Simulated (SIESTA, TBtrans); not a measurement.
# Transport through 9 atomic layers of AlAs(001), As-terminated, between Fe(100) leads (relaxed at zero bias, lead layers held), part 3 of 4

A study of how the conductance of 9 atomic layers of AlAs(001), As-terminated, between Fe(100) leads (relaxed at zero bias, lead layers held) changes with the level of theory. The current runs along the third cell vector; the first and last atoms are layers of the leads.

SIESTA 5.4.2 and TBtrans 5.4.2; PBE, numerical atomic orbitals (DZP), PseudoDojo norm-conserving files converted to PSML; other levels are named step by step (the session's first sound run).

So far. Step 3 (The electrode): SIESTA lists orbital radii in bohr. The longest on the lead's atoms, 6.58 bohr, is 3.48 Å, so two such orbitals overlap up to 6.96 Å; the nearest atoms of layers two apart are 10.11 Å apart. The projectors of the pseudopotentials let the Hamiltonian reach a little farther than the overlap. Step 4 (The junction at zero bias, case PBE, DZP, periodic): This run is periodic; the leads' self-energies come in only at the next step.

## (5) Transmission at zero bias, case PBE, DZP, periodic

This step: PBE, numerical atomic orbitals (DZP), PseudoDojo norm-conserving files converted to PSML; Hamiltonian of the periodic cell between leads' self-energies (TBtrans 5.4.2).

T(E) comes from the Green function of the saved Hamiltonian with both leads attached, energy by energy.

TBT.fdf reads:

```
TS.Voltage 0 eV
TBT.HS DEV.TSHS
%block TBT.k
  12 0 0 0.0
  0 12 0 0.0
  0 0 1 0.0
%endblock TBT.k
%block TBT.Contour.line
  from -1.02 eV to 1.02 eV
  delta 0.04 eV
  method mid-rule
%endblock TBT.Contour.line
TBT.T.Bulk true
TBT.DOS.Gf true
TBT.T.Eig 0
TBT.Elecs.Eta 0.0001 eV
%include DEV.fdf
```

Started as:

```bash
OMP_NUM_THREADS=1 mpirun -n 4 tbtrans TBT.fdf > periodic.tbt0.out
```

What it wrote:

```text
[set-up: chosen lines alone; mixer, timer, moment and ruler lines and repeats of a warning are left out throughout]
                           *  WELCOME TO TBtrans  *
reinit: Reading from file TBT.fdf
reinit: System Label: DEV
tbt: Number of transport k-points = 74
tbt: Electronic temperature (reference)             =  300.0000 K
tbt: No applied bias
tbt:           >> Electrodes <<
tbt: >> Left
tbt:   Chemical shift                               =    0.000000 eV
tbt:   Electronic temperature                       =  300.000000 K
tbt:   Electrode self-energy imaginary Eta          =  0.1000E-03 eV
tbt: >> Right
tbt:   Chemical shift                               =    0.000000 eV
tbt:   Electronic temperature                       =  300.000000 K
tbt:   Electrode self-energy imaginary Eta          =  0.1000E-03 eV
ts:              >> TBtrans contour <<
 Left principal cell is perfect!
 Right principal cell is perfect!
Region (19): [A]-device
  [ 13 -- 31 ]
  [ 1 -- 12 ]
  [ 13 -- 18 ]
  [ 32 -- 43 ]
  [ 24 -- 31 ]
Region (4): [TRI] device region
tbt: [memory] sum of electrode and sparse: 21.386 MB
tbt: Estimated file size of DEV.TBT_UP.nc: 11.398 MB
[...]
Currents (ensure entire Fermi function window):
Left -> Right, V [V] / I [A]:  0.00000     V /  0.00000     A
Left -> Right, V [V] / P [W]:  0.00000     V /  0.00000     W
[...]
tbt: Estimated file size of DEV.TBT_DN.nc: 11.398 MB
[...]
Currents (ensure entire Fermi function window):
Left -> Right, V [V] / I [A]:  0.00000     V /  0.00000     A
Left -> Right, V [V] / P [W]:  0.00000     V /  0.00000     W
```

Run time: 53 min. Hardware: 4 MPI ranks of Intel Xeon Platinum 8175M at 2.50GHz (Skylake/Cascade Lake), shared host; peak memory 0.38 GiB.

This step gave:

```
transmission of spin up   : 0.01894
transmission of spin down : 0.005277
open channels, spin up    : 4.037
open channels, spin down  : 1.735
conductance               : 0.01572 G₀
conductance per area      : 7.61e12 S/m²
```

Each spin. Table of transmission by energy, zero at the Fermi level:

```
energy (eV)      up     down
     -1.000  0.0301  0.00278
     -0.960  0.0503  0.00205
     -0.920  0.0353  0.00186
     -0.880  0.0365  0.00173
     -0.800  0.0327  0.00205
     -0.720  0.0290  0.00255
     -0.640  0.0259  0.00548
     -0.600  0.0246  0.00751
     -0.520  0.0209  0.00994
     -0.440  0.0223   0.0243
     -0.360  0.0253   0.0352
     -0.320  0.0258   0.0299
     -0.240  0.0231   0.0161
     -0.160  0.0190  0.00916
     -0.120  0.0179   0.0102
     -0.040  0.0202   0.0209
      0.000  0.0189  0.00528
      0.040  0.0201   0.0133
      0.120  0.0221   0.0259
      0.160  0.0224   0.0552
      0.240  0.0199   0.0168
      0.320  0.0193   0.0221
      0.360  0.0208  0.00616
      0.400  0.0368  0.00901
      0.440  0.0211   0.0114
      0.520  0.0409   0.0207
      0.600  0.0371   0.0336
      0.640  0.0401   0.0116
      0.720  0.0361   0.0321
      0.800  0.0416  0.00923
      0.880  0.0691   0.0224
      0.920  0.0847   0.0171
      0.960  0.0965   0.0277
      1.000  0.0895   0.0416
```

At the mean Fermi level; k in fractions of b1, b2. Transmission by k, spin up, the first 40 of 74 rows:

```
      k1       k2    weight         t
 -0.4167        0   0.01389    0.0432
 -0.3333        0   0.01389    0.0547
   -0.25        0   0.01389   0.04158
 -0.1667        0   0.01389  0.005868
-0.08333        0   0.01389   0.09795
       0        0  0.006944    0.1644
     0.5        0  0.006944   0.04224
 -0.4167  0.08333   0.01389   0.01884
 -0.3333  0.08333   0.01389   0.02783
   -0.25  0.08333   0.01389   0.02821
 -0.1667  0.08333   0.01389   0.01179
-0.08333  0.08333   0.01389   0.09081
       0  0.08333   0.01389   0.09806
 0.08333  0.08333   0.01389   0.09081
  0.1667  0.08333   0.01389   0.01179
    0.25  0.08333   0.01389   0.02821
  0.3333  0.08333   0.01389   0.02783
  0.4167  0.08333   0.01389   0.01884
     0.5  0.08333   0.01389    0.0186
 -0.4167   0.1667   0.01389  0.001449
 -0.3333   0.1667   0.01389  0.005692
   -0.25   0.1667   0.01389   0.01247
 -0.1667   0.1667   0.01389   0.01851
-0.08333   0.1667   0.01389   0.01221
       0   0.1667   0.01389  0.005935
 0.08333   0.1667   0.01389   0.01221
  0.1667   0.1667   0.01389   0.01851
    0.25   0.1667   0.01389   0.01247
  0.3333   0.1667   0.01389  0.005692
  0.4167   0.1667   0.01389  0.001449
     0.5   0.1667   0.01389  0.004289
 -0.4167     0.25   0.01389  0.002941
 -0.3333     0.25   0.01389  0.001908
   -0.25     0.25   0.01389  0.001343
 -0.1667     0.25   0.01389   0.01335
-0.08333     0.25   0.01389   0.02763
       0     0.25   0.01389   0.04155
 0.08333     0.25   0.01389   0.02763
  0.1667     0.25   0.01389   0.01335
    0.25     0.25   0.01389  0.001343
```

Mulliken DOS an atom, spin up over height of the atomic layer and energy from the Fermi level.

Ten even steps from '_' (0.01 states/eV) to '@' (4.12 states/eV), each cell a mean:
```
____________________________
____________________________
____________________________
____________________________
____________________________
____________________________
____________________________
____________________________
____________________________
____________________________
__________________________..
..______________________....
..______________________....
..______________________....
..______________________..::
::______________________..::
::..__________________..::..
::..__________________..::::
::..__________________..::..
::..__________________..::::
--..__________________..----
@@++....______________..==++
```
Columns: height of the atomic layer (Å) from 9.19 to 28.3 (not evenly spaced); rows upwards: energy from the Fermi level (eV) from -1 to 1.

At the mean Fermi level; k in fractions of b1, b2. Transmission by k, spin down, the first 40 of 74 rows:

```
      k1       k2    weight         t
 -0.4167        0   0.01389  0.002713
 -0.3333        0   0.01389   6.62e-5
   -0.25        0   0.01389  0.002707
 -0.1667        0   0.01389  0.001524
-0.08333        0   0.01389     0.027
       0        0  0.006944   6.80e-4
     0.5        0  0.006944   0.02061
 -0.4167  0.08333   0.01389   0.00502
 -0.3333  0.08333   0.01389   0.00159
   -0.25  0.08333   0.01389   1.39e-4
 -0.1667  0.08333   0.01389   2.24e-4
-0.08333  0.08333   0.01389   2.52e-4
       0  0.08333   0.01389   0.02673
 0.08333  0.08333   0.01389   2.52e-4
  0.1667  0.08333   0.01389   2.24e-4
    0.25  0.08333   0.01389   1.39e-4
  0.3333  0.08333   0.01389   0.00159
  0.4167  0.08333   0.01389   0.00502
     0.5  0.08333   0.01389   5.84e-4
 -0.4167   0.1667   0.01389   1.58e-4
 -0.3333   0.1667   0.01389   1.68e-4
   -0.25   0.1667   0.01389   6.95e-5
 -0.1667   0.1667   0.01389   9.13e-5
-0.08333   0.1667   0.01389   2.27e-4
       0   0.1667   0.01389  0.001478
 0.08333   0.1667   0.01389   2.27e-4
  0.1667   0.1667   0.01389   9.13e-5
    0.25   0.1667   0.01389   6.95e-5
  0.3333   0.1667   0.01389   1.68e-4
  0.4167   0.1667   0.01389   1.58e-4
     0.5   0.1667   0.01389  0.001789
 -0.4167     0.25   0.01389   3.24e-5
 -0.3333     0.25   0.01389   4.29e-5
   -0.25     0.25   0.01389   9.46e-7
 -0.1667     0.25   0.01389   6.85e-5
-0.08333     0.25   0.01389   1.52e-4
       0     0.25   0.01389  0.003429
 0.08333     0.25   0.01389   1.52e-4
  0.1667     0.25   0.01389   6.85e-5
    0.25     0.25   0.01389   9.46e-7
```

Mulliken DOS an atom, spin down over height of the atomic layer and energy from the Fermi level.

Values in states/eV, 22 rows by 14 columns, each cell a mean:
```
0.52 0.71 0.06 0.09 0.05 0.06 0.03 0.06 0.05 0.09 0.06 0.72 0.51 0.60
0.36 0.55 0.04 0.06 0.03 0.04 0.02 0.04 0.03 0.06 0.04 0.55 0.35 0.48
0.22 0.46 0.03 0.03 0.02 0.02 0.01 0.02 0.02 0.03 0.03 0.45 0.22 0.36
0.19 0.58 0.09 0.08 0.02 0.02 0.01 0.02 0.02 0.08 0.09 0.57 0.18 0.32
0.20 0.82 0.15 0.13 0.03 0.02 0.02 0.02 0.03 0.13 0.16 0.79 0.19 0.34
0.20 1.08 0.22 0.16 0.03 0.03 0.02 0.03 0.03 0.15 0.21 1.04 0.19 0.31
0.15 0.60 0.08 0.06 0.02 0.01 0.01 0.01 0.02 0.06 0.08 0.59 0.14 0.23
0.35 1.45 0.19 0.13 0.05 0.02 0.01 0.01 0.03 0.08 0.15 0.92 0.23 0.20
0.24 0.88 0.13 0.07 0.02 0.01 0.01 0.01 0.02 0.07 0.14 0.97 0.24 0.19
0.42 1.87 0.25 0.16 0.04 0.03 0.02 0.02 0.03 0.12 0.21 1.49 0.34 0.28
0.38 1.36 0.14 0.09 0.02 0.02 0.01 0.01 0.02 0.08 0.13 1.27 0.35 0.24
0.61 1.19 0.13 0.08 0.03 0.02 0.02 0.03 0.04 0.13 0.19 1.55 0.73 0.27
0.63 0.98 0.15 0.10 0.04 0.02 0.01 0.02 0.03 0.09 0.14 0.94 0.62 0.35
0.48 0.60 0.14 0.09 0.03 0.02 0.01 0.02 0.03 0.09 0.14 0.60 0.47 0.42
0.59 0.69 0.17 0.11 0.04 0.03 0.02 0.03 0.04 0.11 0.17 0.68 0.58 0.62
0.59 0.69 0.13 0.08 0.03 0.02 0.01 0.02 0.03 0.08 0.13 0.69 0.62 0.67
0.66 0.74 0.11 0.07 0.02 0.01 0.01 0.01 0.02 0.07 0.11 0.75 0.71 0.78
0.75 0.83 0.11 0.06 0.02 0.01 0.01 0.01 0.02 0.06 0.11 0.84 0.80 0.96
0.83 0.88 0.11 0.05 0.02 0.01 0.01 0.01 0.02 0.06 0.10 0.89 0.91 1.06
0.94 0.91 0.10 0.05 0.02 0.01 0.01 0.01 0.02 0.05 0.09 0.89 1.02 1.16
0.96 0.86 0.08 0.04 0.01 0.01 0.01 0.01 0.01 0.04 0.08 0.85 1.03 1.21
0.92 0.77 0.08 0.03 0.01 0.01 0.01 0.01 0.01 0.03 0.07 0.75 0.99 1.12
```
Columns: height of the atomic layer (Å) from 9.19 to 28.3 (not evenly spaced); rows upwards: energy from the Fermi level (eV) from -1 to 1.

Each spin. The open channels of the lead by energy, zero at the Fermi level:

```
energy (eV)    up  down
     -1.000  5.36  4.30
     -0.920  5.60  5.11
     -0.800  5.14  5.37
     -0.720  4.79  5.26
     -0.600  4.65  4.98
     -0.520  4.62  4.15
     -0.440  4.48  4.02
     -0.320  4.40  3.27
     -0.240  4.23  2.40
     -0.160  4.06  2.04
     -0.040  4.15  1.73
      0.000  4.04  1.73
      0.040  3.92  1.73
      0.160  2.96  1.68
      0.240  2.46  1.57
      0.320  2.08  1.40
      0.440  1.98  1.79
      0.520  2.08  1.91
      0.600  2.13  1.83
      0.720  2.19  2.19
      0.800  2.19  2.52
      0.920  2.27  3.36
      1.000  2.27  3.75
```

Each spin; device region. Density of states against energy, zero at the Fermi level; read off at these points; values in states/eV:

```
energy (eV)    up  down
     -1.000  34.8  9.55
     -0.920  14.1  9.47
     -0.880  12.0  9.88
     -0.800  9.42  10.2
     -0.720  8.48  9.38
     -0.640  7.93  9.10
     -0.600  8.22  8.77
     -0.520  7.49  7.67
     -0.440  7.68  7.13
     -0.360  7.08  6.93
     -0.320  6.88  6.99
     -0.240  6.22  4.94
     -0.160  5.67  5.75
     -0.120  5.51  9.69
     -0.040  5.30  11.4
      0.000  4.44  7.06
      0.040  4.21  8.59
      0.120  3.82  8.20
      0.160  2.98  12.1
      0.240  2.75  4.81
      0.320  2.07  9.83
      0.360  2.02  3.75
      0.400  3.85  3.44
      0.440  2.06  3.67
      0.520  3.99  5.65
      0.600  1.85  7.29
      0.640  1.85  3.69
      0.720  1.80  4.39
      0.800  1.80  3.59
      0.880  1.98  4.80
      0.920  2.05  5.88
      1.000  2.12  7.00
```

The conductance is 0.0157 G0. That is a thermal mean; T at the Fermi level itself gives 0.0121 G0, and T(E) is not smooth near it. By hand: With G0 = 2e²/h = 77.48 µS, G = 0.0157 × 77.48 µS = 1.22 µS, a resistance of 821 kΩ a cell. Per area that is a resistance of 0.131 Ω µm². The largest transmission for spin up lies at normal incidence, 0.16. The largest transmission for spin down lies at k = (-0.42, 0.42), 0.090.

## (6) Self-consistent junction, 0 V, case basis SZP

This step: PBE, numerical atomic orbitals (SZP), PseudoDojo norm-conserving files converted to PSML; periodic run of the junction (SIESTA 5.4.2).

Changed here: basis SZP. A smaller basis is cheaper as a rule and a larger one more complete; the conductance shows what that is worth. The electrode was run again at this level first.

DEV.fdf reads:

```
SystemLabel DEV
NumberOfAtoms 43
NumberOfSpecies 3
%block ChemicalSpeciesLabel
  1 26 Fe
  2 33 As
  3 13 Al
%endblock ChemicalSpeciesLabel
LatticeConstant 1.0 Ang
%block LatticeVectors
  4.002224 0.000000 0.000000
  0.000000 4.002224 0.000000
  0.000000 0.000000 37.514556
%endblock LatticeVectors
AtomicCoordinatesFormat Ang
%block AtomicCoordinatesAndAtomicSpecies
  0.000000 0.000000 0.707500 1
  2.001112 2.001112 0.707500 1
  2.001112 0.000000 2.122500 1
  0.000000 2.001112 2.122500 1
  0.000000 0.000000 3.537500 1
  2.001112 2.001112 3.537500 1
  2.001112 0.000000 4.952500 1
  0.000000 2.001112 4.952500 1
  0.000000 0.000000 6.367500 1
  2.001112 2.001112 6.367500 1
  2.001112 0.000000 7.782500 1
  0.000000 2.001112 7.782500 1
  0.000000 0.000000 9.188491 1
  2.001112 2.001112 9.187571 1
  2.001112 0.000000 10.611694 1
  0.000000 2.001112 10.654998 1
  0.000000 0.000000 12.212506 2
  2.001112 0.000000 13.720905 3
  2.001112 2.001112 15.145440 2
  0.000000 2.001112 16.599780 3
  0.000000 0.000000 18.049361 2
  2.001112 0.000000 19.499786 3
  2.001112 2.001112 20.954330 2
  0.000000 2.001112 22.378866 3
  0.000000 0.000000 23.887331 2
  2.001112 0.000000 25.444869 1
  0.000000 2.001112 25.486941 1
  0.000000 0.000000 26.910763 1
  2.001112 2.001112 26.911615 1
  2.001112 0.000000 28.321822 1
  0.000000 2.001112 28.324469 1
  0.000000 0.000000 29.732056 1
  2.001112 2.001112 29.732056 1
  2.001112 0.000000 31.147056 1
  0.000000 2.001112 31.147056 1
  0.000000 0.000000 32.562056 1
  2.001112 2.001112 32.562056 1
  2.001112 0.000000 33.977056 1
  0.000000 2.001112 33.977056 1
  0.000000 0.000000 35.392056 1
  2.001112 2.001112 35.392056 1
  2.001112 0.000000 36.807056 1
  0.000000 2.001112 36.807056 1
%endblock AtomicCoordinatesAndAtomicSpecies
%block DM.InitSpin
  1 2.50
  2 2.50
  3 2.50
  4 2.50
  5 2.50
  6 2.50
  7 2.50
  8 2.50
  9 2.50
  10 2.50
  11 2.50
  12 2.50
  13 2.50
  14 2.50
  15 2.50
  16 2.50
  26 2.50
  27 2.50
  28 2.50
  29 2.50
  30 2.50
  31 2.50
  32 2.50
  33 2.50
  34 2.50
  35 2.50
  36 2.50
  37 2.50
  38 2.50
  39 2.50
  40 2.50
  41 2.50
  42 2.50
  43 2.50
%endblock DM.InitSpin
XC.Functional GGA
XC.Authors PBE
PAO.BasisSize SZP
PAO.EnergyShift 0.01 Ry
PAO.SplitNorm 0.15
Mesh.Cutoff 300 Ry
ElectronicTemperature 300 K
Spin polarized
MaxSCFIterations 200
SCF.MustConverge true
SCF.DM.Tolerance 0.0001
SCF.H.Tolerance 0.001 eV
SCF.Mixer.Method Pulay
SCF.Mixer.Weight 0.05
SCF.Mixer.History 10
WriteMullikenPop 1
%block kgrid.MonkhorstPack
  6 0 0 0.0
  0 6 0 0.0
  0 0 2 0.0
%endblock kgrid.MonkhorstPack
%block TS.Elecs
  Left
  Right
%endblock TS.Elecs
%block TS.Elec.Left
  HS ELEC.TSHS
  DM-init bulk
  chemical-potential Left
  semi-inf-direction -A3
  electrode-position 1
  bulk true
  Eta 0.0001 eV
  Out-of-core true
  tbt.Out-of-core false
%endblock TS.Elec.Left
%block TS.Elec.Right
  HS ELEC.TSHS
  DM-init bulk
  chemical-potential Right
  semi-inf-direction +A3
  electrode-position end -1
  bulk true
  Eta 0.0001 eV
  Out-of-core true
  tbt.Out-of-core false
%endblock TS.Elec.Right
%block TS.ChemPots
  Left
  Right
%endblock TS.ChemPots
%block TS.ChemPot.Left
  mu V/2
  contour.eq
    begin
      C-Left
      T-Left
    end
%endblock TS.ChemPot.Left
%block TS.Contour.C-Left
  part circle
  from -110.0 eV + V/2 to -10 kT + V/2
  points 40
  method g-legendre
%endblock TS.Contour.C-Left
%block TS.Contour.T-Left
  part tail
  from prev to inf
  points 10
  method g-fermi
%endblock TS.Contour.T-Left
%block TS.ChemPot.Right
  mu -V/2
  contour.eq
    begin
      C-Right
      T-Right
    end
%endblock TS.ChemPot.Right
%block TS.Contour.C-Right
  part circle
  from -110.0 eV - V/2 to -10 kT - V/2
  points 40
  method g-legendre
%endblock TS.Contour.C-Right
%block TS.Contour.T-Right
  part tail
  from prev to inf
  points 10
  method g-fermi
%endblock TS.Contour.T-Right
TS.Elecs.Neglect.Principal true
TS.Contours.Eq.Pole 2.5 eV
%block TS.Contours.nEq
  neq
%endblock TS.Contours.nEq
%block TS.Contour.nEq.neq
  part line
  from -|V|/2 - 5 kT to |V|/2 + 5 kT
  delta 0.02 eV
  method mid-rule
%endblock TS.Contour.nEq.neq
Diag.ParallelOverK true
SaveElectrostaticPotential true
DM.UseSaveDM true
SolutionMethod diagon
TS.HS.Save true
```

Started as:

```bash
OMP_NUM_THREADS=1 mpirun -n 4 siesta DEV.fdf > szp.scf0.out
```

What it wrote:

```text
[...]
initatomlists: Number of atoms, orbitals, and projectors:     43   548   774
siesta: k-grid: Number of k-points = 46
Attempting to read DM from file... Failed...
InitMesh: MESH = 48 x 48 x 400 = 921600
[...]
iscf     Eharris(eV)        E_KS(eV)     FreeEng(eV)     dDmax    Ef(eV) dHmax(eV)
[...]
scf:   66  -130585.860513  -130585.860510  -130585.948349  0.000014 -3.931494  0.001137
   scf:   67  -130585.860518  -130585.860513  -130585.948349  0.000107 -3.931475  0.000842
   scf:   68  -130585.860514  -130585.860514  -130585.948350  0.000039 -3.931474  0.001003
   scf:   69  -130585.860509  -130585.860512  -130585.948350  0.000011 -3.931483  0.000722
[...]
SCF Convergence by DM+H criterion
max |DM_out - DM_in|         :     0.0000105410
max |H_out - H_in|      (eV) :     0.0007221798
SCF cycle converged after 69 iterations
siesta:         Total = -130585.860512
siesta:         Fermi =      -3.931483
Job completed
```

Wall time 22 min (4 MPI ranks); peak memory 1.6 GiB.

This step gave:

* free energy: -130585.9484 eV
* Fermi energy: -3.931 eV
* orbitals: 548

Mulliken moment by element, in μB:

```
element  atoms   mean  spread (r.m.s.)  least  largest
     Fe     34   2.23             0.20   2.10     2.77
     As      5  -0.04             0.05  -0.10     0.01
     Al      4   0.02             0.02   0.01     0.04
```

The atoms farthest from the mean of their element:

```
atom        x, y, z (Å)  Mulliken moment (μB)
Fe27  0.00, 2.00, 25.49                  2.77
Fe15  2.00, 0.00, 10.61                  2.77
Fe16  0.00, 2.00, 10.65                  2.73
Fe26  2.00, 0.00, 25.44                  2.73
Fe29  2.00, 2.00, 26.91                  2.37
Fe33  2.00, 2.00, 29.73                  2.10
Fe14   2.00, 2.00, 9.19                  2.36
 Fe3   2.00, 0.00, 2.12                  2.11
```

(Continued in part 4 of 4.)

[Logs are printed without paths, hosts, clocks, repeated set-up lines and the standing remarks that a program may print on its own settings, such as how far it seeks lower states.]

[Hosts, paths, dates, database ids (printed as entryN), source tags and the programs' standing remarks are cut or masked in the printed files.]

[The hand estimate by Mott's formula is printed only where it lies within 25 % of the full integral.]
